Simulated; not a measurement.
**Li3LaIn2 (built on the sites of a database entry of Li3LaBi2): phonon inputs changed**

Aim: a phonon run on Li3LaIn2 (built on the sites of a database entry of Li3LaBi2) at the usual settings, then tests of other inputs against it.

Method: DFT PBEsol, scalar-relativistic, plane waves, PAW.

The structure was built from a prototype and need not be the compound's stable phase.

## Step 1: The structure

It takes space group P-3m1 (No. 164, trigonal). Conventional cell: a = 4.903 Å, b = 4.903 Å, c = 6.593 Å, α = 90.00°, β = 90.00°, γ = 120.00°. Nearest to Li lie 4 In at 2.86 to 2.88 Å and 3 Li at 3.06 Å and 3 La at 3.55 Å. Nearest to Li lie 6 Li at 3.06 Å and 2 La at 3.30 Å and 6 In at 3.30 Å. Nearest to La lie 6 In at 3.25 Å and 8 Li at 3.30 to 3.55 Å. Nearest to In lie 7 Li at 2.86 to 3.30 Å and 3 La at 3.25 Å. Farther neighbours are not listed.

## Step 2: Linear response at the zone centre

The cell comes from relaxations at this level that are not shown. The zone centre comes first: it holds the modes that light can see, as far as symmetry allows. No field response is asked, since the mesh shows no gap.

Input file input.yaml:

```yaml
crystal:
  lattice:
    - [4.9034678609, 0.0, 0.0]
    - [-2.4517339304, 4.2465277342, 0.0]
    - [0.0, 0.0, 6.5931829754]
  atoms:
    - { symbol: Li, position: [0.3333333333, 0.6666666667, 0.675319603] }
    - { symbol: Li, position: [0.6666666667, 0.3333333333, 0.324680397] }
    - { symbol: Li, position: [0.0, 0.0, 0.5] }
    - { symbol: La, position: [0.0, 0.0, 0.0] }
    - { symbol: In, position: [0.3333333333, 0.6666666667, 0.2421021491] }
    - { symbol: In, position: [0.6666666667, 0.3333333333, 0.7578978509] }
kpoints:
  mp_grid: { grid: [9, 9, 6] }
hamiltonian:
  xc: pbesol
scf:
  occupations: { method: methfessel_paxton, width: 0.2 }
output:
  eigenvalues: true
phonons:
  method: dfpt
```

On the command line:

```bash
dft run input.yaml --threads 8 --pin off --max-ram 14336MiB --backend cpu --events-out ev --progress --plain --runs-dir out
```

Numbers of over 12 decimals in the logs are rounded to 6 here.

The log of the run:

```text
Engine: dft, aarch64-unknown-linux-gnu
Pseudopotentials: kind: paw
Pseudopotential: Li, paw, valence charge 3, recommended cutoff 420 eV (normal), Li.paw
Pseudopotential: La, paw, valence charge 11, recommended cutoff 420 eV (normal), La.paw
Pseudopotential: In, paw, valence charge 13, recommended cutoff 420 eV (normal), In.paw
Functional definition: PBEsol
  exchange = pbesol_x
  correlation = pbesol_c
Crystal: 6 atoms, lattice volume = 137.288 Å³
Basis set: ecut = 420 eV, 2669 PW (Γ), exchange–correlation on 72×72×90 points (8 copies of the dense FFT grid, shifted against one another)
Bands: 29, of which v1, the nominal top of the filled ones, is band 23 counted from 1 (22 counted from 0)
Symmetry: 12 space group operations
k-points: 140 of 486 (irreducible under 2 space group operations, time reversal used)
Non-local potential: Li, projectors of the file, l = 0: 3, l = 1: 2, l = 2: 1
Non-local potential: La, projectors of the file, l = 0: 3, l = 1: 2, l = 2: 2, l = 3: 3
Non-local potential: In, projectors of the file, l = 0: 2, l = 1: 2, l = 2: 2, l = 3: 2
PAW form: soft (Blöchl's): semilocal exchange-correlation on the pseudo side does not see the compensation charge
PAW frozen core: La, regenerated for the run's functional, and the local potential with it (the file was generated under x = pbe(κ = 0.804, μ = 0.219515), c = pbe(β = 0.066725))
PAW frozen core: In, regenerated for the run's functional, and the local potential with it (the file was generated under x = pbe(κ = 0.804, μ = 0.219515), c = pbe(β = 0.066725))
PAW one-centre angular grid: Li, 110 points (default); XC on 64 Gauss nodes
PAW one-centre angular grid: La, 590 points (default); XC on 64 Gauss nodes
PAW one-centre angular grid: In, 590 points (default); XC on 64 Gauss nodes
Initial density: superposition of atomic densities (neutral atoms: chi_scale 0, normalization atom), corrected by the library's trained network
Initial wavefunctions: pseudopotential atomic-orbital guess
Functional: x = pbesol(κ = 0.804, μ = 0.123457), c = pbesol(β = 0.046)
SCF iter   1: F=—  HF=-17822.759858 eV  |F-HF|=—  |Δ(HF+E_count)|=         —  Δρ=3.10e-3  dr2=1.70e-2  ethr=1.77e-3  ⟨swp⟩=5.8  Hψ=17113  notcnv=0
preconditioner: auto → Kerker (q_TF=auto, 2.274 Å⁻¹)  [metal: Δε(μ)=0.005 eV  Ē_g=12.071 eV  σ=0.200 eV  W_gap=0.02  n_scr=22 (ndim 8)  ℏωp=19.5 eV  f_vac=0.000  D(μ)=3.36/eV (n_scr^D=22)]
SCF iter   2: F=—  HF=-17822.755421 eV  |F-HF|=—  |Δ(HF+E_count)|=   4.44e-3  S|Δr|=    0.00e0  Δρ=1.69e-3  dr2=5.96e-3  ethr=3.70e-5  ⟨swp⟩=2.5  Hψ=8380  notcnv=0
SCF iter   3: F=—  HF=-17822.753778 eV  |F-HF|=—  |Δ(HF+E_count)|=   1.64e-3  S|Δr|=    0.00e0  Δρ=4.70e-4  dr2=7.50e-4  ethr=1.30e-5  ⟨swp⟩=2.5  Hψ=7287  notcnv=0
SCF iter   4: F=—  HF=-17822.753623 eV  |F-HF|=—  |Δ(HF+E_count)|=   1.55e-4  S|Δr|=    0.00e0  Δρ=9.63e-5  dr2=2.85e-5  ethr=1.63e-6  ⟨swp⟩=2.0  Hψ=4576  notcnv=0
SCF iter   5: F=—  HF=-17822.753616 eV  |F-HF|=—  |Δ(HF+E_count)|=   7.32e-6  S|Δr|=    0.00e0  Δρ=3.15e-5  dr2=2.87e-6  ethr=6.20e-8  ⟨swp⟩=2.0  Hψ=4839  notcnv=0
SCF iter   6: F=—  HF=-17822.753617 eV  |F-HF|=—  |Δ(HF+E_count)|=   1.24e-6  S|Δr|=    0.00e0  Δρ=8.23e-6  dr2=1.70e-7  ethr=6.25e-9  ⟨swp⟩=2.0  Hψ=4764  notcnv=0
SCF iter   7: F=—  HF=-17822.753617 eV  |F-HF|=—  |Δ(HF+E_count)|=   5.39e-8  S|Δr|=    0.00e0  Δρ=2.80e-6  dr2=1.28e-8  ethr=3.70e-10  ⟨swp⟩=2.0  Hψ=6454  notcnv=0
SCF iter   8: F=—  HF=-17822.753617 eV  |F-HF|=—  |Δ(HF+E_count)|=   2.72e-9  S|Δr|=    0.00e0  Δρ=7.71e-7  dr2=9.32e-10  ethr=2.78e-11  ⟨swp⟩=2.1  Hψ=6927  notcnv=0
SCF iter   9: F=—  HF=-17822.753617 eV  |F-HF|=—  |Δ(HF+E_count)|=  7.28e-11  S|Δr|=    0.00e0  Δρ=1.57e-7  dr2=4.91e-11  ethr=2.03e-12  ⟨swp⟩=2.4  Hψ=7135  notcnv=0
SCF iter  10: F=-17822.753617 eV  HF=-17822.753617 eV  |F-HF|=0.00e0  |Δ(HF+E_count)|=  3.64e-12  S|Δr|=    0.00e0  Δρ=3.33e-8  dr2=2.90e-12  ethr=1.00e-12  ⟨swp⟩=8.9  Hψ=21665  notcnv=0
SCF 1 converged in 10 iterations: F = -17822.753617 eV  dr2 = 2.90e-12
  greatest PAW one-centre occupation: 1.000 electrons in one spin orbital (limit 2), on the Li atom at site 1 (counted from 0), in its partial waves of l = 0
DFPT response loops at Γ: preconditioner auto → Kerker (q_TF=auto, 2.274 Å⁻¹) (partly filled bands, converged f_vac=0.000); β = 1.00, the filter's whole step (`scf.mixing.beta` (0.50) is not read by the response loops under this deck's `scf.mixing.preconditioner`; to damp them name `kerker` or `kerker_dos`, under which they read `scf.mixing.beta`, and type it under 1.00, their step now; both keys bind the ground state too); Broyden in place of MSR1
SCF converged after 10 iterations
Stability not checked: this state was not tested for a lower state beside it, because cold or Methfessel-Paxton smearing, or corrected tetrahedra, fill the levels in a way that the test cannot read (fill_not_monotonic; see scf.lower_state_search)
Free energy (F): -17822.753617 eV
Harris-Foulkes:  -17822.753617 eV  (|F-HF|=0.00e0)
Internal energy: -17822.756100 eV  (E = F + TS)
E sigma→0 (E₀):  -17822.754238 eV
Entropy (-TS):   0.002483 eV (0.414 meV/atom)
Fermi energy:    7.068614 eV
--- Per-component energies (eV) ---
  E_band       = -418.839921
  E_kinetic    = 743.422487
  E_local      = -3321.238286  (includes V_loc(G=0)·N_el)
  E_nonlocal   = 729.786232
  E_hartree    = 1257.968705
  E_xc         = -598.127781
  E_vxc        = -389.297685  (∫ρ·V_xc dr)
  E_paw        = -13550.003590  (= ΣΔE_a)
  E_vpaw       = -697.450192  (= ΣTr[D̂ρ^β])
  E_aug_tail   = 0.000078  (compensation charges beyond the density's cutoff)
  E_ewald      = -3085.205260
  E_core_change = 0.641314  (= ΣΔE_core)
  E_smearing   = 0.002483  (= −TS)
  E_closure    = -0.000000  (closes the sum)
  Σ components = -17822.753617   (vs F -17822.753617, Δ=0.00e0)
--- Band table (eV; the first three rows and the last of 140) ---
  k-point 0: bands = [... 19 lower, 4.6324, 6.4695, 6.4695, 8.4505, 8.4505, 8.4629, 8.7199, 8.7199, ... 2 higher]
  k-point 1: bands = [... 19 lower, 5.1087, 6.5195, 6.5195, 8.3038, 8.3038, 8.3320, 8.6115, 8.6115, ... 2 higher]
  k-point 2: bands = [... 19 lower, 5.9891, 6.6337, 6.6337, 7.8835, 8.1119, 8.1119, 8.3983, 8.3983, ... 2 higher]
  k-point 139: bands = [... 19 lower, 5.2456, 5.3800, 6.1901, 6.6712, 7.5864, 8.1911, 8.8383, 8.8740, ... 2 higher]
--- Phonons (Γ-DFPT): 8 representative perturbations + reference, on 140 of 486 k-points (Σ response iterations 27) ---
  k mesh reduced under 2 symmetry operations, with k and −k counted as one. Each operation leaves every solved perturbation unchanged. A smaller set is not used because it would not reduce the number of displacements times k-points to solve
  ASR residual: 4.530e-5 → 0.000e0 eV/Å²; symmetrization residual: 1.661e-6 eV/Å²
  ASR residual per site (eV/Å²): 4.53e-5 4.53e-5 2.45e-5 1.59e-5 1.01e-5 1.01e-5
  Γ frequencies (cm⁻¹): 0.00 0.00 0.00 61.52 73.63 73.63 105.40 127.72 127.72 197.55 197.55 240.47 242.62 304.33 304.33 305.34 307.85 307.85
  non-analytic LO–TO correction: not included (Born effective charges unavailable; polar crystals: no LO–TO splitting at Γ)
```

Elapsed: 74 s, on 8 threads of Arm Neoverse V2, shared host; peak memory 2.5 GiB; 9 min of CPU time.

This step gave:

```yaml
volume_per_atom: 22.88 Å³
gap_on_the_k_mesh: 0 eV
sum_rule_residual_before_enforcement: 4.53e-5 eV/Å²
point_group: -3m
highest_optical_mode_at_the_zone_centre_no_lo_to_term: 307.9 cm⁻¹
lowest_optical_zone_centre_mode: 61.52 cm⁻¹
```

Patterns of degenerate modes are one choice out of their space. Modes at Γ, with each element's share of the kinetic energy:

```
mode  frequency (cm⁻¹)  symmetry  Li %  La %  In %
   1               0.0  acoustic     5    36    59
   2               0.0  acoustic     5    36    59
   3               0.0  acoustic     5    36    59
   4              61.5       A1g     2     0    98
   5              73.6        Eg     3     0    97
   6              73.6        Eg     3     0    97
   7             105.4       A2u     2    61    38
   8             127.7        Eu     0    63    36
   9             127.7        Eu     0    63    36
  10             197.6        Eu    96     1     2
  11             197.6        Eu    96     1     2
  12             240.5       A1g    98     0     2
  13             242.6       A2u    95     1     3
  14             304.3        Eg    97     0     3
  15             304.3        Eg    97     0     3
  16             305.3       A2u    98     2     0
  17             307.9        Eu    98     0     2
  18             307.9        Eu    98     0     2
```

Displacements in mode 4 (61.5 cm⁻¹), the largest set to 1:
```
Li1  0.00  0.00 -0.60
Li2  0.00  0.00  0.60
Li3  0.00  0.00  0.00
La4  0.00  0.00  0.00
In5  0.00  0.00 -1.00
In6  0.00  0.00  1.00
```

Displacements in mode 11 (197.6 cm⁻¹), the largest set to 1:
```
Li1  0.00  0.24  0.00
Li2  0.00  0.24  0.00
Li3 -0.01  1.00  0.00
La4  0.00 -0.03  0.00
In5  0.00 -0.03  0.00
In6  0.00 -0.03  0.00
```

Before it was imposed, the acoustic sum rule was missed by 4.5e-5 eV/Å². Small misses are needed for a sound result but don't prove that mesh and cutoff are converged. The lowest optical mode is real, 61.5 cm⁻¹.

## Step 3: Response at finite wavevector

Stability and thermal properties need the whole zone. Linear response on a 3×3×2 q mesh gives force constants as far as a supercell of that size would.

Changes to input.yaml since step 2:

```diff
@@ -22 +22,9 @@
   method: dfpt
+  qmesh: [3, 3, 2]
+  temperatures: { t_max: 1000, t_step: 50 }
+  qpath:
+    path:
+      - [[0.0, 0.0, 0.0], [0.5, 0.0, 0.0], [0.33333333, 0.33333333, 0.0], [0.0, 0.0, 0.0], [0.0, 0.0, 0.5], [0.5, 0.0, 0.5], [0.33333333, 0.33333333, 0.5], [0.0, 0.0, 0.5]]
+      - [[0.5, 0.0, 0.5], [0.5, 0.0, 0.0]]
+      - [[0.33333333, 0.33333333, 0.5], [0.33333333, 0.33333333, 0.0]]
+    npoints: 10
```

The log of the run:

```text
Warning: phonons: the dynamical matrix that this run interpolates holds no multipole term above the dipole-dipole one, and a site of this crystal is no centre of inversion, so its interpolated transverse optical and acoustic branches and sound speeds can stay off near Gamma, and the density of states and the thermodynamics with them. What a run solves at a wave vector of phonons.qpoints, Gamma apart, where the deck admits one, is free of this, and under fd what a larger phonons.supercell samples
[...]
Crystal: 6 atoms, lattice volume = 137.288 Å³
Basis set: ecut = 420 eV, 2669 PW (Γ), exchange–correlation on 72×72×90 points (8 copies of the dense FFT grid, shifted against one another)
Bands: 29, of which v1, the nominal top of the filled ones, is band 23 counted from 1 (22 counted from 0)
Symmetry: 12 space group operations
k-points: 62 of 486
[...]
SCF iter   1: F=—  HF=-17822.759834 eV  |F-HF|=—  |Δ(HF+E_count)|=         —  Δρ=3.11e-3  dr2=1.71e-2  ethr=1.77e-3  ⟨swp⟩=5.8  Hψ=7685  notcnv=0
[...]
SCF iter  10: F=-17822.753617 eV  HF=-17822.753617 eV  |F-HF|=3.64e-12  |Δ(HF+E_count)|=  3.64e-12  S|Δr|=    0.00e0  Δρ=3.55e-8  dr2=3.19e-12  ethr=1.00e-12  ⟨swp⟩=8.8  Hψ=9480  notcnv=0
SCF 1 converged in 10 iterations: F = -17822.753617 eV  dr2 = 3.19e-12
[...]
iter 1 solved again at ethr=4.89e-7 eV; its pass at ethr=3.10e-3 eV (dr2=2.25e-4 eV) is discarded
SCF iter   1: F=—  HF=-17822.753616 eV  |F-HF|=—  |Δ(HF+E_count)|=         —  Δρ=6.89e-7  dr2=1.51e-9  ethr=4.89e-7  ⟨swp⟩=3.8  Hψ=12516  notcnv=0
eigensolver tolerance schedule: the retry pair's looser diagonalisation over-reported the residual by 148904.21 of it (diagonalisation noise at an unbounded share of the residual, at the tolerance the schedule requests for it); recorded, not acted on — ethr = c·dr2/N_el stays at c = 1.0e-1
[...]
SCF iter   2: F=—  HF=-17822.753617 eV  |F-HF|=—  |Δ(HF+E_count)|=   4.09e-7  S|Δr|=    0.00e0  Δρ=3.47e-7  dr2=2.55e-10  ethr=3.29e-12  ⟨swp⟩=4.0  Hψ=5540  notcnv=0
[...]
SCF iter   6: F=-17822.753617 eV  HF=-17822.753617 eV  |F-HF|=3.64e-12  |Δ(HF+E_count)|=  3.64e-12  S|Δr|=    0.00e0  Δρ=4.24e-8  dr2=6.18e-12  ethr=1.00e-12  ⟨swp⟩=2.0  Hψ=4640  notcnv=0
SCF 2 converged in 6 iterations: F = -17822.753617 eV  dr2 = 6.18e-12
phonons: the bands overlap, so this run is a metal and interpolates without the dipole-dipole term. If the crystal is really an insulator or semiconductor, its LO-TO splitting is missing
NSCF: frozen V_eff on 62 k-points
[...]
DFPT response loops at q = (0, 0, 0) (fractional): preconditioner auto → Kerker (q_TF=auto, 2.274 Å⁻¹) (partly filled bands, converged f_vac=0.000); β = 1.00, the filter's whole step (`scf.mixing.beta` (0.50) is not read by the response loops under this deck's `scf.mixing.preconditioner`; to damp them name `kerker` or `kerker_dos`, under which they read `scf.mixing.beta`, and type it under 1.00, their step now; both keys bind the ground state too); Broyden in place of MSR1
[...]
SCF converged after 10 iterations
[...]
Free energy (F): -17822.753617 eV
[...]
Internal energy: -17822.756100 eV  (E = F + TS)
E sigma→0 (E₀):  -17822.754238 eV
Entropy (-TS):   0.002483 eV (0.414 meV/atom)
Fermi energy:    7.068614 eV
[...]
--- Band table (eV; the first three rows and the last of 62) ---
  k-point 0: bands = [... 19 lower, 4.6324, 6.4695, 6.4695, 8.4505, 8.4505, 8.4629, 8.7199, 8.7199, ... 2 higher]
  k-point 1: bands = [... 19 lower, 5.1087, 6.5195, 6.5195, 8.3038, 8.3038, 8.3320, 8.6115, 8.6115, ... 2 higher]
  k-point 2: bands = [... 19 lower, 5.9891, 6.6337, 6.6337, 7.8835, 8.1119, 8.1119, 8.3983, 8.3983, ... 2 higher]
  k-point 61: bands = [... 19 lower, 5.3892, 5.3892, 5.7948, 5.9193, 8.0588, 8.0588, 8.6181, 8.9369, ... 2 higher]
--- Phonons (Γ-DFPT): 8 representative perturbations + reference (Σ response iterations 27) ---
  ASR residual: 4.565e-5 → 0.000e0 eV/Å²; symmetrization residual: 1.270e-6 eV/Å²
  ASR residual per site (eV/Å²): 4.57e-5 4.57e-5 2.45e-5 1.36e-5 9.25e-6 9.25e-6
[...]
--- Phonons (arbitrary-q DFPT): 6 irreducible q on the 3×3×2 mesh ---
  q = [0.0000, 0.0000, 0.0000] (star 1, of the zone-centre solve; hermiticity 4.60e-7, symmetrization 9.06e-11): -0.00 0.00 0.00 61.52 73.63 73.63 105.40 127.72 127.72 197.55 197.55 240.47 242.62 304.33 304.33 305.34 307.85 307.85
  q = [0.0000, 0.0000, -0.5000] (star 1, 8 solved perturbations in 808 linear systems a pass and spin channel, the states on 140 of 486 k-point pairs; hermiticity 6.63e-7, symmetrization 2.53e-9): 22.45 22.45 40.33 57.17 73.45 73.45 96.69 127.03 127.03 200.06 200.06 226.38 236.19 300.99 303.35 303.35 315.32 315.32
  q = [0.0000, 0.3333, 0.0000] (star 6, 12 solved perturbations on 270 of 486 k-point pairs; hermiticity 4.51e-7, symmetrization 1.09e-10): 18.36 39.52 43.07 69.49 78.64 84.05 113.02 115.09 124.32 190.92 197.95 244.97 258.35 286.55 302.87 305.88 320.04 320.34
[...]
sum rule: each row above includes the acoustic sum rule's correction from the zone centre's row sums; it moved no ω² by more than (1.34 cm⁻¹)²
  mesh force constants: q→R imaginary residual 0.00e0; ASR residual 4.565e-5 → 0.000e0 eV/Å²; symmetrization residual 5.329e-15 eV/Å²
  interpolated dispersion: 93 rows × 18 modes
  density of states and harmonic sums: on the 15×15×10 q-mesh, interpolated from the force constants of a 3×3×2 supercell (no non-analytic term)
  largest difference from the sums on the solved wave vectors: F 1.15e-1 eV, S 1.41e-4 and C_V 2.69e-5 eV/K
  zero-point energy: 0.190665 eV/cell   skipped modes (ω ≤ 0): 98, of them read as no rigid motion or as one in doubt: 95 (4.107e-1 modes/cell left out, lowest -35.73 cm⁻¹)   left out of the sums: 2.29e-2 of the cell's modes: C_V's classical limit lies that fraction below 3 k_B per atom; for a crystal, a wire or a layer, F and S can be off by more, and a phonons.interpolated_qmesh denser along its periods is the remedy for the sampling
```

It took 11 min on 8 threads; peak memory 3.3 GiB; 86 min of CPU time.

Numbers from this step:

```
sum-rule residual before enforcement                    : 4.57e-5 eV/Å²
lowest frequency on the path                            : -36.16 cm⁻¹
highest frequency on the path or at a solved wavevector : 332.8 cm⁻¹
lowest mode on the q mesh (acoustic modes at Γ apart)   : -25.06 cm⁻¹
```

Frequencies (cm⁻¹) solved at each irreducible wavevector; negative means imaginary. Frequencies by wavevector, by row:

```csv
q in reciprocal lattice units,star,mode 1,mode 2,mode 3,mode 4,mode 16,mode 17,mode 18
0 0 0,1,0,0,0,61.5,305.3,307.9,307.9
0 0 -0.5,1,22.4,22.4,40.3,57.2,303.4,315.3,315.3
0 0.3333 0,6,18.4,39.5,43.1,69.5,305.9,320,320.3
0 0.3333 -0.5,6,-25.1,35.1,39.7,63,308.9,315.5,317.1
0.3333 0.3333 0,2,33.3,33.3,58.6,78.1,300.4,301.2,332.8
0.3333 0.3333 -0.5,2,-21.4,-21.4,56.7,75.5,303,305,325.2
```

Symmetry leaves 6 wavevectors to solve. The lowest mode among them, the acoustic zeros apart, lies at q = (0, 0.333, -0.5) and is imaginary, 25.1i cm⁻¹, so the energy falls along it. Between them the interpolated path dips to 36i cm⁻¹.

(Continued in part 2 of 2.)

[Logs are printed without paths, hosts, clocks, repeated set-up lines and the standing remarks that a program may print on its own settings, such as how far it seeks lower states.]

[Hosts, paths, dates, database ids (printed as entryN), source tags and the programs' standing remarks are cut or masked in the printed files.]
